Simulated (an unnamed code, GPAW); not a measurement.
## A Li chain with one Cl atom in line: relaxation, then transmission at several levels

Wanted: T(E) of a Li chain with one Cl atom in line at a relaxed geometry in two programs, beside the unrelaxed structure.

Method: unnamed-code plane waves; relaxation of the junction with the lead ends held, in the first sound run; inputs show where later runs differ, in GPAW 26.7.0 and the unnamed code.

## Step 1: Starting point

The cell holds 13 atoms: 12 Li and 1 Cl. Cell: a = 9.000 Å, b = 9.000 Å, c = 36.948 Å, α = 90.0°, β = 90.0°, γ = 90.0°. Regions: left lead, 6 atoms (6 Li); channel, 1 atom (1 Cl); right lead, 6 atoms (6 Li). Vacuum lies along a and b. The structure is stacked along c, and the current runs across the ab planes.

## Step 2: Relaxation

Transmission follows bond lengths closely, so the atoms between the held lead ends are relaxed first, from a slightly shaken start that lets symmetry break.

Contents of input.yaml:

```yaml
crystal:
  lattice:
    - [9.0, 0.0, 0.0]
    - [0.0, 9.0, 0.0]
    - [0.0, 0.0, 36.9476]
  atoms:
    - { symbol: Li, position: [0.5, 0.5, 0.0399214022] }
    - { symbol: Li, position: [0.5, 0.5, 0.1197642066] }
    - { symbol: Li, position: [0.5, 0.5, 0.199607011] }
    - { symbol: Li, position: [0.5, 0.5, 0.2794498154] }
    - { symbol: Li, position: [0.5060891885, 0.4897388936, 0.3600705301] }
    - { symbol: Li, position: [0.5002321241, 0.5043941667, 0.43944854] }
    - { symbol: Cl, position: [0.5060908621, 0.5001058125, 0.499580842] }
    - { symbol: Li, position: [0.5019349497, 0.5014403562, 0.5605748362] }
    - { symbol: Li, position: [0.4991756539, 0.5023981356, 0.6412792571] }
    - { symbol: Li, position: [0.5, 0.5, 0.7205501846] }
    - { symbol: Li, position: [0.5, 0.5, 0.800392989] }
    - { symbol: Li, position: [0.5, 0.5, 0.8802357934] }
    - { symbol: Li, position: [0.5, 0.5, 0.9600785978] }
kpoints:
  mp_grid: { grid: [1, 1, 2] }
hamiltonian:
  xc: pbe
scf:
  occupations: { method: fermi_dirac, width: 0.1 }
relax:
  f_tol: 0.03
  max_steps: 80
  constraints: [{ sites: [0, 1, 2, 3, 9, 10, 11, 12] }]
```

Started as:

```sh
$ dft run input.yaml --threads 4 --pin off --max-ram 8192MiB --backend cpu --events-out ev --progress --plain --runs-dir out
```

Numbers of over 12 decimals in the logs are rounded to 6 here.

Output:

```text
Engine: dft, aarch64-unknown-linux-gnu
Pseudopotentials: kind: paw
Pseudopotential: Li, paw, valence charge 3, recommended cutoff 420 eV (normal), Li.paw
Pseudopotential: Cl, paw, valence charge 7, recommended cutoff 420 eV (normal), Cl.paw
Functional definition: PBE
  parameter kappa = 0.804
  parameter beta = 0.066725
  exchange = pbe_x(kappa = kappa, mu = beta*pi^2/3)
  correlation = pbe_c(beta = beta)
Crystal: 13 atoms, lattice volume = 2992.756 Å³
Basis set: ecut = 420 eV, 58471 PW (Γ), exchange–correlation on 128×128×500 points (8 copies of the dense FFT grid, shifted against one another)
Bands: 35, of which v1, the nominal top of the filled ones, is band 22 counted from 1 (21 counted from 0)
Symmetry: 1 space group operations
Space group: P1 (ITA 1), of the structure as read, at distance tolerance 1.4e-4 Å
k-points: 2
Non-local potential: Li, projectors of the file, l = 0: 3, l = 1: 2, l = 2: 1
Non-local potential: Cl, projectors of the file, l = 0: 2, l = 1: 2, l = 2: 2
PAW form: soft (Blöchl's): semilocal exchange-correlation on the pseudo side does not see the compensation charge
PAW one-centre angular grid: Li, 110 points (default); XC on 64 Gauss nodes
PAW one-centre angular grid: Cl, 110 points (default); XC on 64 Gauss nodes
Initial density: superposition of atomic densities (neutral atoms: chi_scale 0, normalization atom), corrected by the library's trained network
Initial wavefunctions: pseudopotential atomic-orbital guess
Functional: x = pbe(κ = 0.804, μ = 0.219515), c = pbe(β = 0.066725)
SCF iter   1: F=—  HF=-3527.327817 eV  |F-HF|=—  |Δ(HF+E_count)|=         —  Δρ=1.37e-3  dr2=7.72e-1  ethr=1.77e-3  ⟨swp⟩=20.0  Hψ=608  notcnv=0  defer=1
preconditioner: auto → LDOS  [metal: Δε(μ)=0.248 eV  Ē_g=2.614 eV  σ=0.100 eV  W_gap=0.43  n_scr=110 (ndim 8)  ℏωp=2.6 eV  f_vac=0.598  D(μ)=8.27/eV (n_scr^D=12)  β→1.0]
SCF iter   2: F=—  HF=-3527.292796 eV  |F-HF|=—  |Δ(HF+E_count)|=   3.50e-2  Δρ=6.77e-4  dr2=7.33e-2  ethr=1.77e-3  ⟨swp⟩=3.5  Hψ=94  notcnv=0
SCF iter   3: F=—  HF=-3527.289404 eV  |F-HF|=—  |Δ(HF+E_count)|=   3.39e-3  Δρ=3.52e-4  dr2=2.29e-2  ethr=1.71e-4  ⟨swp⟩=3.0  Hψ=118  notcnv=0
SCF iter   4: F=—  HF=-3527.288656 eV  |F-HF|=—  |Δ(HF+E_count)|=   7.47e-4  Δρ=1.43e-4  dr2=3.38e-3  ethr=5.33e-5  ⟨swp⟩=1.0  Hψ=70  notcnv=0
SCF iter   5: F=—  HF=-3527.288819 eV  |F-HF|=—  |Δ(HF+E_count)|=   1.63e-4  Δρ=8.96e-5  dr2=5.25e-4  ethr=7.86e-6  ⟨swp⟩=2.0  Hψ=76  notcnv=0
SCF iter   6: F=—  HF=-3527.288806 eV  |F-HF|=—  |Δ(HF+E_count)|=   1.34e-5  Δρ=2.15e-5  dr2=5.51e-5  ethr=1.22e-6  ⟨swp⟩=2.0  Hψ=88  notcnv=0
SCF iter   7: F=-3527.288823 eV  HF=-3527.288821 eV  |F-HF|=1.66e-6  |Δ(HF+E_count)|=   1.51e-5  Δρ=5.71e-6  dr2=2.61e-6  ethr=5.23e-8  ⟨swp⟩=5.0  Hψ=171  notcnv=0
SCF 1 converged in 7 iterations: F = -3527.288823 eV  dr2 = 2.61e-6
  greatest PAW one-centre occupation: 1.000 electrons in one spin orbital (limit 2), on the Li atom at site 5 (counted from 0), in its partial waves of l = 0
relax step   1: F+E_penalty+E_count = -3527.28882275 eV  Δ(F+E_penalty+E_count) = +0.000e0 eV  max|allowed force component| = 4.261e-1 eV/Å  Δτ_max = 0.0000 Å  (7 SCF iters, dr2 threshold 2.25e-5 eV, accepted)
Initial density: handed on by an earlier stage of this run
Initial wavefunctions: those handed on with the density
iter 1 solved again at ethr=3.67e-5 eV; its pass at ethr=3.10e-3 eV (dr2=1.58e-2 eV) is discarded
SCF iter   1: F=—  HF=-3527.319915 eV  |F-HF|=—  |Δ(HF+E_count)|=         —  Δρ=2.55e-4  dr2=1.35e-2  ethr=3.67e-5  ⟨swp⟩=2.0  Hψ=210  notcnv=0
preconditioner: auto → LDOS  [metal: Δε(μ)=0.238 eV  Ē_g=2.661 eV  σ=0.100 eV  W_gap=0.42  n_scr=110 (ndim 8)  ℏωp=2.6 eV  f_vac=0.583  D(μ)=8.48/eV (n_scr^D=12)  β→1.0]
SCF iter   2: F=—  HF=-3527.319024 eV  |F-HF|=—  |Δ(HF+E_count)|=   8.91e-4  Δρ=1.46e-4  dr2=3.36e-3  ethr=3.14e-5  ⟨swp⟩=2.0  Hψ=76  notcnv=0
SCF iter   3: F=—  HF=-3527.318603 eV  |F-HF|=—  |Δ(HF+E_count)|=   4.21e-4  Δρ=4.97e-5  dr2=2.70e-4  ethr=7.82e-6  ⟨swp⟩=2.0  Hψ=76  notcnv=0
SCF iter   4: F=—  HF=-3527.318609 eV  |F-HF|=—  |Δ(HF+E_count)|=   5.97e-6  Δρ=2.02e-5  dr2=4.59e-5  ethr=6.28e-7  ⟨swp⟩=2.0  Hψ=89  notcnv=0
SCF iter   5: F=—  HF=-3527.318624 eV  |F-HF|=—  |Δ(HF+E_count)|=   1.58e-5  Δρ=1.49e-5  dr2=2.08e-5  ethr=2.64e-8  ⟨swp⟩=5.0  Hψ=192  notcnv=0
SCF iter   6: F=-3527.318627 eV  HF=-3527.318627 eV  |F-HF|=1.67e-7  |Δ(HF+E_count)|=   2.60e-6  Δρ=5.46e-6  dr2=3.64e-6  ethr=2.64e-8  ⟨swp⟩=4.0  Hψ=163  notcnv=0
SCF 2 converged in 6 iterations: F = -3527.318627 eV  dr2 = 3.64e-6
relax step   2: F+E_penalty+E_count = -3527.31862681 eV  Δ(F+E_penalty+E_count) = -2.980e-2 eV  max|allowed force component| = 2.037e-1 eV/Å  Δτ_max = 0.0491 Å  (6 SCF iters, dr2 threshold 1.13e-5 eV, accepted)
SCF iter   1: F=—  HF=-3527.329356 eV  |F-HF|=—  |Δ(HF+E_count)|=         —  Δρ=2.44e-4  dr2=2.82e-2  ethr=2.00e-3  ⟨swp⟩=3.0  Hψ=158  notcnv=0
preconditioner: auto → LDOS  [metal: Δε(μ)=0.238 eV  Ē_g=2.686 eV  σ=0.100 eV  W_gap=0.42  n_scr=110 (ndim 8)  ℏωp=2.6 eV  f_vac=0.582  D(μ)=8.47/eV (n_scr^D=12)  β→1.0]
SCF iter   2: F=—  HF=-3527.331333 eV  |F-HF|=—  |Δ(HF+E_count)|=   1.98e-3  Δρ=1.45e-4  dr2=1.20e-2  ethr=6.57e-5  ⟨swp⟩=1.0  Hψ=86  notcnv=0
SCF iter   3: F=—  HF=-3527.330961 eV  |F-HF|=—  |Δ(HF+E_count)|=   3.72e-4  Δρ=5.42e-5  dr2=1.40e-3  ethr=2.79e-5  ⟨swp⟩=1.0  Hψ=70  notcnv=0
SCF iter   4: F=—  HF=-3527.330881 eV  |F-HF|=—  |Δ(HF+E_count)|=   8.01e-5  Δρ=3.76e-5  dr2=2.56e-4  ethr=3.26e-6  ⟨swp⟩=2.0  Hψ=75  notcnv=0
SCF iter   5: F=—  HF=-3527.330918 eV  |F-HF|=—  |Δ(HF+E_count)|=   3.65e-5  Δρ=1.49e-5  dr2=3.61e-5  ethr=5.95e-7  ⟨swp⟩=2.0  Hψ=90  notcnv=0
SCF iter   6: F=—  HF=-3527.330922 eV  |F-HF|=—  |Δ(HF+E_count)|=   4.61e-6  Δρ=6.61e-6  dr2=2.13e-5  ethr=8.39e-8  ⟨swp⟩=2.0  Hψ=84  notcnv=0
SCF iter   7: F=-3527.330923 eV  HF=-3527.330923 eV  |F-HF|=3.86e-8  |Δ(HF+E_count)|=   7.74e-7  Δρ=2.71e-6  dr2=5.40e-7  ethr=6.03e-9  ⟨swp⟩=4.0  Hψ=213  notcnv=0
SCF 3 converged in 7 iterations: F = -3527.330923 eV  dr2 = 5.40e-7
relax step   3: F+E_penalty+E_count = -3527.33092304 eV  Δ(F+E_penalty+E_count) = -1.230e-2 eV  max|allowed force component| = 7.769e-2 eV/Å  Δτ_max = 0.2000 Å  (7 SCF iters, dr2 threshold 2.59e-6 eV, accepted)
[... from here on, the SCF cycles and remarks between the steps are left out ...]
relax step   4: F+E_penalty+E_count = -3527.34155430 eV  Δ(F+E_penalty+E_count) = -1.063e-2 eV  max|allowed force component| = 4.265e-2 eV/Å  Δτ_max = 0.1967 Å  (9 SCF iters, accepted)
relax step   5: F+E_penalty+E_count = -3527.35323767 eV  Δ(F+E_penalty+E_count) = -1.168e-2 eV  max|allowed force component| = 5.127e-2 eV/Å  Δτ_max = 0.1952 Å  (9 SCF iters, accepted)
relax step   6: F+E_penalty+E_count = -3527.36533173 eV  Δ(F+E_penalty+E_count) = -1.209e-2 eV  max|allowed force component| = 6.897e-2 eV/Å  Δτ_max = 0.1953 Å  (9 SCF iters, accepted)
relax step   7: F+E_penalty+E_count = -3527.37855126 eV  Δ(F+E_penalty+E_count) = -1.322e-2 eV  max|allowed force component| = 4.853e-2 eV/Å  Δτ_max = 0.1969 Å  (7 SCF iters, dr2 threshold 4.76e-6 eV, accepted)
relax step   8: F+E_penalty+E_count = -3527.39091693 eV  Δ(F+E_penalty+E_count) = -1.237e-2 eV  max|allowed force component| = 3.003e-2 eV/Å  Δτ_max = 0.1950 Å  (8 SCF iters, dr2 threshold 1.17e-6 eV, accepted)
relax step   9: F+E_penalty+E_count = -3527.40052060 eV  Δ(F+E_penalty+E_count) = -9.604e-3 eV  max|allowed force component| = 3.674e-2 eV/Å  Δτ_max = 0.1935 Å  (10 SCF iters, accepted)
relax step  10: F+E_penalty+E_count = -3527.40622193 eV  Δ(F+E_penalty+E_count) = -5.701e-3 eV  max|allowed force component| = 3.841e-2 eV/Å  Δτ_max = 0.1946 Å  (10 SCF iters, accepted)
relax step  11: F+E_penalty+E_count = -3527.41010551 eV  Δ(F+E_penalty+E_count) = -3.884e-3 eV  max|allowed force component| = 2.124e-2 eV/Å  Δτ_max = 0.1140 Å  (8 SCF iters, dr2 threshold 1.48e-6 eV, accepted)
relax step  12: F+E_penalty+E_count = -3527.41010581 eV  Δ(F+E_penalty+E_count) = -3.027e-7 eV  max|allowed force component| = 2.123e-2 eV/Å  Δτ_max = 0.0000 Å  (3 SCF iters, accepted)
relax step  13: F+E_penalty+E_count = -3527.41432811 eV  Δ(F+E_penalty+E_count) = -4.222e-3 eV  max|allowed force component| = 8.647e-3 eV/Å  Δτ_max = 0.1941 Å  (10 SCF iters, accepted)
relax step  14: F+E_penalty+E_count = -3527.41797473 eV  Δ(F+E_penalty+E_count) = -3.647e-3 eV  max|allowed force component| = 1.422e-2 eV/Å  Δτ_max = 0.1934 Å  (10 SCF iters, accepted)
SCF iter   1: F=—  HF=-3527.419384 eV  |F-HF|=—  |Δ(HF+E_count)|=         —  Δρ=6.24e-4  dr2=8.22e-2  ethr=1.75e-3  ⟨swp⟩=3.0  Hψ=173  notcnv=0
preconditioner: auto → LDOS  [metal: Δε(μ)=0.252 eV  Ē_g=1.815 eV  σ=0.100 eV  W_gap=0.44  n_scr=110 (ndim 8)  ℏωp=2.3 eV  f_vac=0.571  D(μ)=8.42/eV (n_scr^D=12)  β→1.0]
SCF iter   2: F=—  HF=-3527.424903 eV  |F-HF|=—  |Δ(HF+E_count)|=   5.52e-3  Δρ=4.06e-4  dr2=5.86e-2  ethr=1.91e-4  ⟨swp⟩=2.0  Hψ=92  notcnv=0
SCF iter   3: F=—  HF=-3527.420462 eV  |F-HF|=—  |Δ(HF+E_count)|=   4.44e-3  Δρ=1.31e-4  dr2=7.71e-3  ethr=1.36e-4  ⟨swp⟩=2.0  Hψ=76  notcnv=0
SCF iter   4: F=—  HF=-3527.420437 eV  |F-HF|=—  |Δ(HF+E_count)|=   2.52e-5  Δρ=8.63e-5  dr2=2.52e-3  ethr=1.79e-5  ⟨swp⟩=2.0  Hψ=76  notcnv=0
SCF iter   5: F=—  HF=-3527.420378 eV  |F-HF|=—  |Δ(HF+E_count)|=   5.92e-5  Δρ=2.58e-5  dr2=1.35e-4  ethr=5.86e-6  ⟨swp⟩=2.0  Hψ=76  notcnv=0
SCF iter   6: F=—  HF=-3527.420398 eV  |F-HF|=—  |Δ(HF+E_count)|=   2.02e-5  Δρ=1.47e-5  dr2=4.47e-5  ethr=3.14e-7  ⟨swp⟩=2.0  Hψ=81  notcnv=0
SCF iter   7: F=—  HF=-3527.420278 eV  |F-HF|=—  |Δ(HF+E_count)|=   1.20e-4  Δρ=6.73e-6  dr2=1.23e-5  ethr=1.04e-7  ⟨swp⟩=2.0  Hψ=88  notcnv=0
SCF iter   8: F=—  HF=-3527.420278 eV  |F-HF|=—  |Δ(HF+E_count)|=   7.22e-9  Δρ=3.10e-6  dr2=1.50e-6  ethr=2.85e-8  ⟨swp⟩=2.0  Hψ=76  notcnv=0
SCF iter   9: F=—  HF=-3527.420278 eV  |F-HF|=—  |Δ(HF+E_count)|=   6.22e-8  Δρ=1.64e-6  dr2=2.15e-7  ethr=3.50e-9  ⟨swp⟩=2.0  Hψ=87  notcnv=0
SCF iter  10: F=-3527.420278 eV  HF=-3527.420278 eV  |F-HF|=5.04e-9  |Δ(HF+E_count)|=   3.94e-8  Δρ=4.53e-7  dr2=1.73e-8  ethr=2.33e-10  ⟨swp⟩=5.0  Hψ=168  notcnv=0
SCF 15 converged in 10 iterations: F = -3527.420278 eV  dr2 = 1.73e-8
relax step  15: F+E_penalty+E_count = -3527.42027845 eV  Δ(F+E_penalty+E_count) = -2.304e-3 eV  max|allowed force component| = 1.606e-2 eV/Å  Δτ_max = 0.1952 Å  (10 SCF iters, accepted)
SCF converged after 10 iterations
Free energy (F): -3527.420278 eV
Harris-Foulkes:  -3527.420278 eV  (|F-HF|=5.04e-9)
Internal energy: -3527.143924 eV  (E = F + TS)
E sigma→0 (E₀):  -3527.282101 eV
Entropy (-TS):   -0.276355 eV (-21.258 meV/atom)
Fermi energy:    -2.745663 eV
--- Per-component energies (eV) ---
  E_band       = -1333.459986
  E_kinetic    = 399.313981
  E_local      = -3658.833009  (includes V_loc(G=0)·N_el)
  E_nonlocal   = -370.998065
  E_hartree    = 1350.969641
  E_xc         = -212.800770
  E_vxc        = -257.395321  (∫ρ·V_xc dr)
  E_paw        = -910.935375  (= ΣΔE_a)
  E_vpaw       = -147.486686  (= ΣTr[D̂ρ^β])
  E_aug_tail   = 0.000257  (compensation charges beyond the density's cutoff)
  E_ewald      = -123.860583
  E_smearing   = -0.276355  (= −TS)
  E_closure    = -0.000000  (closes the sum)
  Σ components = -3527.420278   (vs F -3527.420278, Δ=0.00e0)
--- Forces (eV/Å), atoms counted from 1 ---
  atom   1  Li     0.00006242    -0.00014397     0.00774503
  atom   2  Li    -0.00256045     0.00521645    -0.00792921
  atom   3  Li     0.01583769    -0.03026966     0.01989489
  atom   4  Li    -0.02201024     0.03723660     0.20496249
  atom   5  Li     0.00992304    -0.01605559    -0.01051712
  atom   6  Li    -0.00622542     0.01221028     0.00959592
  atom   7  Cl     0.00236089    -0.00327721     0.01540383
  atom   8  Li     0.00241600    -0.00330953    -0.01274561
  atom   9  Li     0.00239732    -0.00332621    -0.00120853
  atom  10  Li    -0.00144679     0.00100311    -0.19609418
  atom  11  Li    -0.00097277     0.00096567    -0.03574488
  atom  12  Li     0.00018479    -0.00016638     0.01611366
  atom  13  Li     0.00003240    -0.00007009    -0.00948976
  max |Σ_I F_I| component: 1.35e-5 eV/Å
--- Relaxed structure (15 steps of the walk, 15 accepted, 0 SCFs on fresh bases) ---
  F+E_penalty+E_count = -3527.42027845 eV   max|allowed force component| = 1.606e-2 eV/Å
  atoms:
    - { symbol: Li, position: [0.5, 0.5, 0.039921] }
    - { symbol: Li, position: [0.5, 0.5, 0.119764] }
    - { symbol: Li, position: [0.5, 0.5, 0.199607011] }
    - { symbol: Li, position: [0.5, 0.5, 0.2794498154] }
    - { symbol: Li, position: [0.595749, 0.310150, 0.343776] }
    - { symbol: Li, position: [0.514495, 0.463629, 0.417412] }
    - { symbol: Cl, position: [0.491578, 0.506283, 0.475776] }
    - { symbol: Li, position: [0.492976, 0.503867, 0.535273] }
    - { symbol: Li, position: [0.491093, 0.508307, 0.626950] }
    - { symbol: Li, position: [0.5, 0.5, 0.7205501846] }
    - { symbol: Li, position: [0.5, 0.5, 0.800392989] }
    - { symbol: Li, position: [0.5, 0.5, 0.8802357934] }
    - { symbol: Li, position: [0.5, 0.5, 0.960079] }
```

Elapsed: 61 s, on 4 threads of Arm Neoverse V2, shared host; peak memory 2.1 GiB; 3.7 min of CPU time.

This run has no spin polarisation although its electron count is odd.

The steps of the relaxation:

```
step  energy less that of the first step (eV)  largest force component (eV/Å)
   1                                   0.0000                          0.4261
   2                                  -0.0298                          0.2037
   3                                  -0.0421                          0.0777
   4                                  -0.0527                          0.0426
   5                                  -0.0644                          0.0513
   6                                  -0.0765                          0.0690
   7                                  -0.0897                          0.0485
   8                                  -0.1021                          0.0300
   9                                  -0.1117                          0.0367
  10                                  -0.1174                          0.0384
  11                                  -0.1213                          0.0212
  12                                  -0.1213                          0.0212
  13                                  -0.1255                          0.0086
  14                                  -0.1292                          0.0142
  15                                  -0.1315                          0.0161
```

The atoms that moved most (Å):

```
atom      dx      dy      dz  length
 Li5   0.807  -1.616  -0.602   1.904
 Li8  -0.081   0.022  -0.935   0.939
 Li6   0.128  -0.367  -0.814   0.902
 Cl7  -0.131   0.056  -0.880   0.891
 Li9  -0.073   0.053  -0.529   0.537
```

This step gave:

* free energy: -3527.4203 eV
* smearing term TS: 0.2764 eV
* symmetry operations: 1

The relaxation lowered the energy of the cell by 0.131 eV.

[end of part 1 of 4]

[Logs are printed without paths, hosts, clocks, repeated set-up lines and the standing remarks that a program may print on its own settings, such as how far it seeks lower states.]

[Hosts, paths, dates, database ids (printed as entryN), source tags and the programs' standing remarks are cut or masked in the printed files.]
